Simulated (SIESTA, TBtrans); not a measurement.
**5 atomic layers of ZnSe(001), Se-terminated, between Pd(100) leads (relaxed at zero bias, lead layers held): electron transport**

Aim: how much does the transmission of 5 atomic layers of ZnSe(001), Se-terminated, between Pd(100) leads (relaxed at zero bias, lead layers held) hang on the level of theory, and what does each level cost? The current runs along the third cell vector; the first and last atoms are layers of the leads.

Program: SIESTA 5.4.2 and TBtrans 5.4.2. Level of theory: PBE, numerical atomic orbitals (DZP), PseudoDojo norm-conserving files converted to PSML; other levels are named step by step, in the first sound run; inputs show where later runs differ. Results are calculated unless marked as measured.

In doubt: a PseudoDojo file used here is known to give poor structures and forces, which bears on pressures, cells, forces and phonons.

### Step 1. Set-up

The cell holds 31 atoms: 26 Pd, 3 Se and 2 Zn. Cell: a = 3.940 Å, b = 3.940 Å, c = 33.136 Å, α = 90.0°, β = 90.0°, γ = 90.0°. Regions: left electrode layer, 8 atoms (8 Pd); scattering region, 15 atoms (10 Pd, 3 Se and 2 Zn); right electrode layer, 8 atoms (8 Pd). The structure's axis is c.

### Step 2. Relaxing the channel

The cell was put together by a script, and a conductance hangs on how the channel binds, so the channel relaxes first, in a cell of fixed length. The input lists the atoms that are held; the electrode layers are among them, since they must match the electrode run.

Contents of RELAX.fdf:

```
SystemLabel RELAX
NumberOfAtoms 31
NumberOfSpecies 3
%block ChemicalSpeciesLabel
  1 46 Pd
  2 34 Se
  3 30 Zn
%endblock ChemicalSpeciesLabel
LatticeConstant 1.0 Ang
%block LatticeVectors
  3.940000 0.000000 0.000000
  0.000000 3.940000 0.000000
  0.000000 0.000000 33.135640
%endblock LatticeVectors
AtomicCoordinatesFormat Ang
%block AtomicCoordinatesAndAtomicSpecies
  0.000000 0.000000 0.985000 1
  1.970000 1.970000 0.985000 1
  1.970000 0.000000 2.955000 1
  0.000000 1.970000 2.955000 1
  0.000000 0.000000 4.925000 1
  1.970000 1.970000 4.925000 1
  1.970000 0.000000 6.895000 1
  0.000000 1.970000 6.895000 1
  0.000000 0.000000 8.865000 1
  1.970000 1.970000 8.865000 1
  1.970000 0.000000 10.835000 1
  0.000000 1.970000 10.835000 1
  0.000000 0.000000 12.637221 2
  1.970000 0.000000 14.110021 3
  1.970000 1.970000 15.582820 2
  0.000000 1.970000 17.055620 3
  0.000000 0.000000 18.528420 2
  1.970000 0.000000 20.330640 1
  0.000000 1.970000 20.330640 1
  0.000000 0.000000 22.300640 1
  1.970000 1.970000 22.300640 1
  1.970000 0.000000 24.270640 1
  0.000000 1.970000 24.270640 1
  0.000000 0.000000 26.240640 1
  1.970000 1.970000 26.240640 1
  1.970000 0.000000 28.210640 1
  0.000000 1.970000 28.210640 1
  0.000000 0.000000 30.180640 1
  1.970000 1.970000 30.180640 1
  1.970000 0.000000 32.150640 1
  0.000000 1.970000 32.150640 1
%endblock AtomicCoordinatesAndAtomicSpecies
XC.Functional GGA
XC.Authors PBE
PAO.BasisSize DZP
PAO.EnergyShift 0.01 Ry
PAO.SplitNorm 0.15
Mesh.Cutoff 200 Ry
ElectronicTemperature 1200 K
Spin non-polarized
MaxSCFIterations 100
SCF.MustConverge false
SCF.DM.Tolerance 0.001
SCF.H.Tolerance 0.01 eV
SCF.Mixer.Method Pulay
SCF.Mixer.Weight 0.1
SCF.Mixer.History 8
WriteMullikenPop 1
%block kgrid.MonkhorstPack
  4 0 0 0.0
  0 4 0 0.0
  0 0 1 0.0
%endblock kgrid.MonkhorstPack
Diag.ParallelOverK true
MD.TypeOfRun Broyden
MD.Steps 14
MD.MaxForceTol 0.1 eV/Ang
MD.MaxDispl 0.15 Ang
Geometry.Must.Converge false
WriteForces true
WriteMDXmol true
%block Geometry.Constraints
  atom [1 -- 8]
  atom [24 -- 31]
%endblock Geometry.Constraints
```

Launch:

```
$ OMP_NUM_THREADS=1 mpirun -n 4 siesta RELAX.fdf > relax.out
```

Log:

```text
[set-up: chosen lines alone; mixer, timer, moment and ruler lines and repeats of a warning are left out throughout]
                           *  WELCOME TO SIESTA  *
reinit: Reading from file RELAX.fdf
reinit: System Label: RELAX
Semicore shell(s) with  8 electrons included in the valence for Pd
Semicore shell(s) with 10 electrons included in the valence for Se
Semicore shell(s) with  8 electrons included in the valence for Zn
%block PAO.Basis                 # Define Basis set
# WARNING: This information might be incomplete!
Pd                    5                    # Species label, number of l-shells
 n=4   0   1                         # n, l, Nzeta
   2.568
   1.000
 n=5   0   2                         # n, l, Nzeta
   7.504      5.540
   1.000      1.000
 n=4   1   1                         # n, l, Nzeta
   2.914
   1.000
 n=5   1   1                         # n, l, Nzeta
   7.504
   1.000
 n=4   2   2                         # n, l, Nzeta
   4.908      3.224
   1.000      1.000
Se                    4                    # Species label, number of l-shells
 n=4   0   2                         # n, l, Nzeta
   4.566      3.195
   1.000      1.000
 n=4   1   2                         # n, l, Nzeta
   5.831      4.139
   1.000      1.000
 n=3   2   1                         # n, l, Nzeta
   2.360
   1.000
 n=4   2   1                         # n, l, Nzeta
   5.831
   1.000
Zn                    5                    # Species label, number of l-shells
 n=3   0   1                         # n, l, Nzeta
   2.063
   1.000
 n=4   0   2                         # n, l, Nzeta
   5.524      3.917
   1.000      1.000
 n=3   1   1                         # n, l, Nzeta
   2.281
   1.000
 n=4   1   1                         # n, l, Nzeta
   5.524
   1.000
 n=3   2   2                         # n, l, Nzeta
   3.525      2.132
   1.000      1.000
%endblock PAO.Basis
siesta: System type = bulk
initatomlists: Number of atoms, orbitals, and projectors:     31   586   558
redata: Spin configuration                          = none
redata: Mesh Cutoff                                 =   200.0000 Ry
redata: Max. number of SCF Iter                     =      100
Total number of electrons:   556.000000
siesta: k-grid: Number of k-points = 11
  [ 1 -- 8 ]
  [ 24 -- 31 ]
                        Begin Broyden opt. move =      0
Attempting to read DM from file... Failed...
InitMesh: MESH = 36 x 36 x 288 = 373248
InitMesh: Mesh cutoff (required, used) =   200.000   208.784 Ry
[...]
iscf     Eharris(eV)        E_KS(eV)     FreeEng(eV)     dDmax    Ef(eV) dHmax(eV)
   scf:    1   -90944.581646  -108429.247907  -108429.477359  1.948299 -3.408376754.471628
   scf:    2  1459509.129867   373334.457187   373333.813890270.251890  5.595931**********
   scf:    3  -116943.275909  -101630.265496  -101631.011051266.720388  0.054016572.995629
   scf:    4   -94981.222328  -109547.586870  -109548.510595  6.899198 -2.788911635.534392
   scf:    5  -117232.685393  -116045.110243  -116046.247151  1.328392 -3.437211177.304597
   scf:    6  -112710.319597  -116086.524227  -116087.755129  1.478778 -4.080876198.882916
   scf:    7  -110866.659047  -115713.361293  -115714.776039  0.671885 -3.776216255.199886
   scf:    8  -110692.489870  -113689.365656  -113690.520172  0.868577 -3.388681405.199964
   scf:    9  -117808.115215  -116584.422825  -116585.980183  1.441229 -3.964179133.450988
   scf:   10  -116322.570586  -116851.226715  -116852.576095  0.379034 -4.317833 71.295097
   scf:   11  -116660.410268  -116855.312001  -116856.757988  0.119654 -4.129863 75.819583
   scf:   12  -116802.619796  -116829.875523  -116831.285163  0.020612 -4.097333 75.397691
[... 94 or more further cycles, with the geometry moves between them ...]
   scf:    9  -117098.989196  -117096.486762  -117098.120479  0.008517 -4.755012  8.110569
   scf:   10  -117098.516837  -117097.811364  -117099.444173  0.006610 -4.758202  2.813810
   scf:   11  -117097.958199  -117098.011078  -117099.643246  0.004631 -4.759633  0.394130
   scf:   12  -117098.016287  -117098.015428  -117099.647799  0.000858 -4.759541  0.233896
   scf:   13  -117098.016774  -117098.016385  -117099.648759  0.001030 -4.760032  0.086490
   scf:   14  -117098.016152  -117098.016314  -117099.648844  0.000358 -4.759969  0.063132
   scf:   15  -117098.015727  -117098.016139  -117099.648747  0.000234 -4.759887  0.097046
   scf:   16  -117098.016268  -117098.016309  -117099.648917  0.000139 -4.759939  0.036348
   scf:   17  -117098.016248  -117098.016296  -117099.648939  0.000100 -4.759951  0.017866
   scf:   18  -117098.016260  -117098.016290  -117099.648934  0.000069 -4.759940  0.024321
   scf:   19  -117098.016236  -117098.016268  -117099.648947  0.000116 -4.759956  0.013992
   scf:   20  -117098.016196  -117098.016235  -117099.648954  0.000070 -4.759954  0.007333
SCF Convergence by DM+H criterion
max |DM_out - DM_in|         :     0.0000703174
max |H_out - H_in|      (eV) :     0.0073329453
SCF cycle converged after 20 iterations
[...]
siesta: E_KS(eV) =          -117098.0162
[...]
Max    0.087070    constrained
[...]
outcoor: Relaxed atomic coordinates (Ang):
[...]
siesta: Final energy (eV):
siesta:  Band Struct. =  -18653.448152
siesta:       Kinetic =   43584.785005
siesta:       Hartree =   50033.288896
siesta:         Edftu =       0.000000
siesta:       Eso     =       0.000000
siesta:    Ext. field =       0.000000
siesta:         Exch. =  -17148.724434
siesta:         Corr. =   -1014.259710
siesta:     Bulk bias =       0.000000
siesta:   Exch.-corr. =  -18162.984145
siesta:  Ion-electron = -147163.747910
siesta:       Ion-ion =  -45389.358080
siesta:       Ekinion =       0.000000
siesta: D3 dispersion =       0.000000
siesta:         Total = -117098.016235
siesta:         Fermi =      -4.759954
[...]
WARNING: BASIS_ENTHALPY and BASIS_HARRIS_ENTHALPY files are deprecated. They will be removed in future releases.
[...]
Mulliken Atomic Populations:
Atom #   charge [q] valence [e]  Species
     1     0.000320   17.999680  Pd
     2    -0.000835   18.000835  Pd
     3    -0.000537   18.000537  Pd
     4     0.000820   17.999180  Pd
     5     0.002171   17.997829  Pd
     6    -0.000450   18.000450  Pd
     7     0.000431   17.999569  Pd
     8     0.013836   17.986164  Pd
     9    -0.107250   18.107250  Pd
    10    -0.008529   18.008529  Pd
    11    -0.043895   18.043895  Pd
    12    -0.074854   18.074854  Pd
    13    -0.082638   16.082638  Se
    14     0.548462   19.451538  Zn
    15    -0.493873   16.493873  Se
    16     0.548623   19.451377  Zn
    17    -0.082299   16.082299  Se
    18    -0.075398   18.075398  Pd
    19    -0.043565   18.043565  Pd
    20    -0.106925   18.106925  Pd
    21    -0.009343   18.009343  Pd
    22     0.013711   17.986289  Pd
    23     0.000422   17.999578  Pd
    24     0.002298   17.997702  Pd
    25    -0.000358   18.000358  Pd
    26     0.000735   17.999265  Pd
    27    -0.000087   18.000087  Pd
    28     0.000629   17.999371  Pd
    29    -0.000515   18.000515  Pd
    30    -0.000573   18.000573  Pd
    31    -0.000535   18.000535  Pd
--------------------
 Total    -0.000000
[...]
Job completed
Job completed
```

The job ended after 6 min (4 MPI ranks of Arm Neoverse V2, shared host; peak memory 1.2 GiB).

The steps of the relaxation:

```
step  energy less that of the first step (eV)
   1                                   0.0000
   2                                  -0.0354
   3                                  -0.1302
   4                                  -0.1286
```

The atoms that moved most (Å):

```
atom     dx     dy      dz  length
Pd11  0.000  0.000  -0.085   0.085
Pd19  0.000  0.000   0.084   0.084
Pd18  0.000  0.000  -0.080   0.080
Pd12  0.000  0.000   0.079   0.079
Pd10  0.000  0.000  -0.042   0.042
Pd21  0.000  0.000   0.040   0.040
Se17  0.000  0.000   0.037   0.037
Se13  0.000  0.000  -0.036   0.036
```

Final coordinates:

```xyz
31
Lattice="3.9400 0.0000 0.0000 0.0000 3.9400 0.0000 0.0000 0.0000 33.1356" Properties=species:S:1:pos:R:3 pbc="T T T"
Pd    0.0000    0.0000    0.9850
Pd    1.9700    1.9700    0.9850
Pd    1.9700    0.0000    2.9550
Pd    0.0000    1.9700    2.9550
Pd    0.0000    0.0000    4.9250
Pd    1.9700    1.9700    4.9250
Pd    1.9700    0.0000    6.8950
Pd    0.0000    1.9700    6.8950
Pd    0.0000    0.0000    8.8880
Pd    1.9700    1.9700    8.8230
Pd    1.9700    0.0000   10.7500
Pd    0.0000    1.9700   10.9140
Se    0.0000    0.0000   12.6014
Zn    1.9700    0.0000   14.1108
Se    1.9700    1.9700   15.5833
Zn    0.0000    1.9700   17.0550
Se    0.0000    0.0000   18.5651
Pd    1.9700    0.0000   20.2502
Pd    0.0000    1.9700   20.4144
Pd    0.0000    0.0000   22.2768
Pd    1.9700    1.9700   22.3409
Pd    1.9700    0.0000   24.2753
Pd    0.0000    1.9700   24.2683
Pd    0.0000    0.0000   26.2406
Pd    1.9700    1.9700   26.2406
Pd    1.9700    0.0000   28.2106
Pd    0.0000    1.9700   28.2106
Pd    0.0000    0.0000   30.1806
Pd    1.9700    1.9700   30.1806
Pd    1.9700    0.0000   32.1506
Pd    0.0000    1.9700   32.1506
```

Numbers from this step:

| Quantity | Value |
| --- | --- |
| free energy | -117099.6490 eV |
| Fermi energy | -4.760 eV |
| orbitals | 586 |
| largest force component on a free atom | 0.08707 eV/Å |
| geometry steps | 5 |

The path lists 4 of the run's 5 geometries; the energy of the last one is missing from the table. From the first geometry to the last the energy changes by -0.138 eV.

### Step 3. The electrode

This step: PBE, numerical atomic orbitals (DZP), PseudoDojo norm-conserving files converted to PSML; periodic bulk run (SIESTA 5.4.2).

System of this step: principal layer of the lead. The cell holds 8 atoms: 8 Pd. Its edges and angles: a = 3.940 Å, b = 3.940 Å, c = 7.880 Å, α = 90.0°, β = 90.0°, γ = 90.0°. The structure's axis is c.

The half-infinite leads enter through self-energies, which come from the Hamiltonian of one bulk principal layer. This run also gives the lead's Fermi level, to which the junction is matched.

Contents of ELEC.fdf:

```
SystemLabel ELEC
NumberOfAtoms 8
NumberOfSpecies 3
%block ChemicalSpeciesLabel
  1 46 Pd
  2 34 Se
  3 30 Zn
%endblock ChemicalSpeciesLabel
LatticeConstant 1.0 Ang
%block LatticeVectors
  3.940000 0.000000 0.000000
  0.000000 3.940000 0.000000
  0.000000 0.000000 7.880000
%endblock LatticeVectors
AtomicCoordinatesFormat Ang
%block AtomicCoordinatesAndAtomicSpecies
  0.000000 0.000000 0.985000 1
  1.970000 1.970000 0.985000 1
  1.970000 0.000000 2.955000 1
  0.000000 1.970000 2.955000 1
  0.000000 0.000000 4.925000 1
  1.970000 1.970000 4.925000 1
  1.970000 0.000000 6.895000 1
  0.000000 1.970000 6.895000 1
%endblock AtomicCoordinatesAndAtomicSpecies
XC.Functional GGA
XC.Authors PBE
PAO.BasisSize DZP
PAO.EnergyShift 0.01 Ry
PAO.SplitNorm 0.15
Mesh.Cutoff 300 Ry
ElectronicTemperature 300 K
Spin non-polarized
MaxSCFIterations 200
SCF.MustConverge true
SCF.DM.Tolerance 0.0001
SCF.H.Tolerance 0.001 eV
SCF.Mixer.Method Pulay
SCF.Mixer.Weight 0.05
SCF.Mixer.History 10
WriteMullikenPop 1
%block kgrid.MonkhorstPack
  8 0 0 0.0
  0 8 0 0.0
  0 0 12 0.0
%endblock kgrid.MonkhorstPack
Diag.ParallelOverK true
TS.HS.Save true
TS.DE.Save true
```

Launch:

```
$ OMP_NUM_THREADS=1 mpirun -n 4 siesta ELEC.fdf > periodic.lead.out
```

Log:

```text
[set-up: chosen lines alone; mixer, timer, moment and ruler lines and repeats of a warning are left out throughout]
                           *  WELCOME TO SIESTA  *
reinit: Reading from file ELEC.fdf
reinit: System Label: ELEC
Semicore shell(s) with  8 electrons included in the valence for Pd
Semicore shell(s) with 10 electrons included in the valence for Se
Semicore shell(s) with  8 electrons included in the valence for Zn
%block PAO.Basis                 # Define Basis set
# WARNING: This information might be incomplete!
Pd                    5                    # Species label, number of l-shells
 n=4   0   1                         # n, l, Nzeta
   2.568
   1.000
 n=5   0   2                         # n, l, Nzeta
   7.504      5.540
   1.000      1.000
 n=4   1   1                         # n, l, Nzeta
   2.914
   1.000
 n=5   1   1                         # n, l, Nzeta
   7.504
   1.000
 n=4   2   2                         # n, l, Nzeta
   4.908      3.224
   1.000      1.000
Se                    4                    # Species label, number of l-shells
 n=4   0   2                         # n, l, Nzeta
   4.566      3.195
   1.000      1.000
 n=4   1   2                         # n, l, Nzeta
   5.831      4.139
   1.000      1.000
 n=3   2   1                         # n, l, Nzeta
   2.360
   1.000
 n=4   2   1                         # n, l, Nzeta
   5.831
   1.000
Zn                    5                    # Species label, number of l-shells
 n=3   0   1                         # n, l, Nzeta
   2.063
   1.000
 n=4   0   2                         # n, l, Nzeta
   5.524      3.917
   1.000      1.000
 n=3   1   1                         # n, l, Nzeta
   2.281
   1.000
 n=4   1   1                         # n, l, Nzeta
   5.524
   1.000
 n=3   2   2                         # n, l, Nzeta
   3.525      2.132
   1.000      1.000
%endblock PAO.Basis
siesta: System type = bulk
initatomlists: Number of atoms, orbitals, and projectors:      8   152   144
redata: Spin configuration                          = none
redata: Mesh Cutoff                                 =   300.0000 Ry
redata: Max. number of SCF Iter                     =      200
Total number of electrons:   144.000000
siesta: k-grid: Number of k-points = 424
Attempting to read DM from file... Failed...
InitMesh: MESH = 48 x 48 x 90 = 207360
InitMesh: Mesh cutoff (required, used) =   300.000   360.524 Ry
[...]
iscf     Eharris(eV)        E_KS(eV)     FreeEng(eV)     dDmax    Ef(eV) dHmax(eV)
   scf:    1   -29450.066745   -29485.292289   -29485.331885  0.466571 -4.824968  2.659064
   scf:    2   -29486.029108   -29485.668582   -29485.708199  0.018758 -4.911695  2.321378
   scf:    3   -29487.309479   -29486.851105   -29486.894308  0.125806 -5.512921  0.027051
   scf:    4   -29486.844147   -29486.848242   -29486.892102  0.005801 -5.543916  0.088212
   scf:    5   -29486.850481   -29486.850116   -29486.894755  0.006351 -5.534620  0.002425
   scf:    6   -29486.848281   -29486.849373   -29486.894194  0.002843 -5.549142  0.050518
   scf:    7   -29486.850560   -29486.850156   -29486.894755  0.002949 -5.534422  0.003205
   scf:    8   -29486.850127   -29486.850142   -29486.894756  0.000171 -5.535401  0.000379
mix: Pulay -- inversion failed, > SVD [rank/size] 4 / 7
   scf:    9   -29486.850152   -29486.850147   -29486.894757  0.000037 -5.535517  0.000171
SCF Convergence by DM+H criterion
max |DM_out - DM_in|         :     0.0000367666
max |H_out - H_in|      (eV) :     0.0001705788
SCF cycle converged after 9 iterations
[...]
siesta: E_KS(eV) =           -29486.8501
[...]
Max    0.006461    constrained
[...]
siesta: Final energy (eV):
siesta:  Band Struct. =   -4726.571936
siesta:       Kinetic =    9874.526635
siesta:       Hartree =    5747.681278
siesta:         Edftu =       0.000000
siesta:       Eso     =       0.000000
siesta:    Ext. field =       0.000000
siesta:         Exch. =   -4340.853594
siesta:         Corr. =    -261.008606
siesta:     Bulk bias =       0.000000
siesta:   Exch.-corr. =   -4601.862201
siesta:  Ion-electron =  -22291.705460
siesta:       Ion-ion =  -18215.490399
siesta:       Ekinion =       0.000000
siesta: D3 dispersion =       0.000000
siesta:         Total =  -29486.850147
siesta:         Fermi =      -5.535517
[...]
WARNING: BASIS_ENTHALPY and BASIS_HARRIS_ENTHALPY files are deprecated. They will be removed in future releases.
[...]
Mulliken Atomic Populations:
Atom #   charge [q] valence [e]  Species
     1     0.000000   18.000000  Pd
     2     0.000000   18.000000  Pd
     3     0.000000   18.000000  Pd
     4     0.000000   18.000000  Pd
     5    -0.000000   18.000000  Pd
     6    -0.000000   18.000000  Pd
     7    -0.000000   18.000000  Pd
     8    -0.000000   18.000000  Pd
--------------------
 Total    -0.000000
[...]
Job completed
Job completed
```

Elapsed: 26 s, on 4 MPI ranks; peak memory 0.89 GiB.

Numbers from this step:

* free energy: -29486.8948 eV
* Fermi energy: -5.536 eV
* orbitals: 152
* largest coupling past the next principal layer: 0 eV

SIESTA lists orbital radii in bohr. The longest on the lead's atoms, 7.50 bohr, is 3.97 Å, so two such orbitals overlap up to 7.94 Å; the nearest atoms of layers two apart are 10.05 Å apart. The projectors of the pseudopotentials let the Hamiltonian reach a little farther than the overlap.

The open system couples each principal layer to its neighbours alone. The stored Hamiltonian has no element past the next layer.

(Continued in part 2 of 3.)

[Logs are printed without paths, hosts, clocks, repeated set-up lines and the standing remarks that a program may print on its own settings, such as how far it seeks lower states.]

[Hosts, paths, dates, database ids (printed as entryN), source tags and the programs' standing remarks are cut or masked in the printed files.]

[The hand estimate by Mott's formula is printed only where it lies within 25 % of the full integral.]
